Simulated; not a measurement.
# Y (model cell, started as body-centred cubic), mode at q = (0, 0.25, 0.25) of 71.3i cm⁻¹, pattern of space group no. 11: energy from the parent against largest atomic shift, fitted and tested on a withheld row

System: Y (model cell, started as body-centred cubic), mode at q = (0, 0.25, 0.25) of 71.3i cm⁻¹, pattern of space group no. 11, 4 Y in the cell. Cell as run: a = 3.386, b = 5.529, c = 6.484 Å, angles 90.0, 100.0, 90.0°, 4 atoms. From the study “What Y (model cell, started as body-centred cubic) distorts into”.

Method: DFT LDA, scalar-relativistic, plane waves, PAW; PAW set soft_1. Settings shared by all rows: cutoff 420 eV, Methfessel-Paxton occupations, smearing width 0.2 eV. Each path keeps the symmetry of its pattern, so a lower phase may lie along a pattern not tried. The starting cell was built on a prototype and not taken from a measurement, so the phase need not exist.

Results; the value marked ? is withheld:

| largest atomic shift (Å) | energy from the parent (meV/atom) |
| --- | --- |
| 0 | 0.00 |
| 0.04 | -1.38 |
| 0.08 | -5.02 |
| 0.14 | ? |
| 0.22 | -19.04 |
| 0.32 | -15.57 |
| 0.45 | 20.21 |

**Question.** Fit the rows given and predict the energy from the parent at largest atomic shift = 0.14 Å.

**Law.** Measured from the parent, where it is zero, the energy is expanded in even powers of the amplitude, as for a mode whose two signs are alike. In symbols, E = c2 u² + c4 u⁴ + c6 u⁶, with energy from the parent in meV/atom.

**Fit.** Least squares on 5 rows gives c2 = -688.918, c4 = 6639.65 and c6 = -13555.2.

| largest atomic shift (Å) | computed | fit | computed − fit |
| --- | --- | --- | --- |
| 0.04 | -1.38 | -1.085 | -0.295 |
| 0.08 | -5.02 | -4.141 | -0.879 |
| 0.22 | -19.04 | -19.327 | 0.287 |
| 0.32 | -15.57 | -15.478 | -0.092 |
| 0.45 | 20.21 | 20.202 | 0.008 |

The quadratic term is negative, so the parent is unstable along this mode; the fit's minimum lies at u = 0.254 Å, 20.5 meV/atom down.

**Prediction.** At largest atomic shift = 0.14 Å the law predicts -11.054 meV/atom. The computed value is -12.10 meV/atom, 1.046 below the prediction (9.5 % of it). The row lies between fitted rows, so this is an interpolation. The miss is 2.4 times the rms residual of the fit, 0.436.

Wall times in the study that this comes from, which may hold more runs than are used here (LDA, Y, cutoff 420 eV), all on 8 threads of Intel Xeon at 2.70GHz, shared host:

| run | atoms | k-mesh | q-mesh | runs | wall time |
| --- | --- | --- | --- | --- | --- |
| SCF | 1 | 6×6×6 | – | 1 | 0.4 s |
| cell relaxation | 1 | 14×14×14 | – | 1 | 2.3 s |
| cell relaxation | 1 | 16×16×16 | – | 1 | 1.7 s |
| DFPT phonons | 1 | 16×16×16 | 4×4×4 | 1 | 75 s |
| SCF | 2 | 14×14×8 | – | 8 | 1.9 to 2.5 s each |
| cell relaxation | 2 | 14×14×8 | – | 1 | 16 s |
| cell relaxation | 2 | 15×15×8 | – | 1 | 3.3 s |
| DFPT phonons | 2 | 15×15×8 | – | 1 | 15 s |
| SCF | 4 | 12×8×8 | – | 7 | 4.9 to 9.2 s each |

[Hosts, paths, dates, database ids (printed as entryN), source tags and the programs' standing remarks are cut or masked in the printed files.]
